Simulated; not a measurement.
```xyz
6
Lattice="3.716 0.000 0.000 -1.858 3.218 0.000 0.000 0.000 27.203" Properties=species:S:1:pos:R:3 subject="Stack of 1T-ZnBr2 under 1T-ZrSSe, upper layer turned by 180° in a perpendicular field" method="plane-wave DFT, PBE-D3(BJ), built-in PAW (and 1 further level or step)" program="unnamed code" settings_of_one_run="cutoff 420 eV, 18×18×1 k-mesh, smearing width 0.02585 eV, 2 layers, stack of 1T-ZnBr2 under 1T-ZrSSe, upper layer turned by 180°, PAW set soft 2" cost="4 runs, 8 min in all on 4 threads of Intel Xeon at 2.50GHz (Skylake/Cascade Lake), shared host (the runs of this entry)" notes="The program’s warnings: xc potential rough in thin density. Semilocal functionals give gaps that are too small, and excitons are not included. Spin-orbit coupling is left out." gap_without_field="0.687 eV" ionisation_energy_upper_face="5.83 eV" electron_affinity_upper_face="5.14 eV" equivalent_conductor_thickness_atoms_held="9.62 Å"
Br    1.858    1.073    9.000
Zn    0.000    0.000   10.503
Br    0.000    2.145   11.999
Se    1.858    1.073   15.172
Zr    0.000    2.145   16.810
S     0.000    0.000   18.203
```

[Logs are printed without paths, hosts, clocks, repeated set-up lines and the standing remarks that a program may print on its own settings, such as how far it seeks lower states.]

[Hosts, paths, dates, database ids (printed as entryN), source tags and the programs' standing remarks are cut or masked in the printed files.]

[Maps of the electrostatic potential energy from the program leave out the sawtooth potential of an applied field or a dipole correction, so their vacuum need not be flat; planar profiles and work functions include it.]
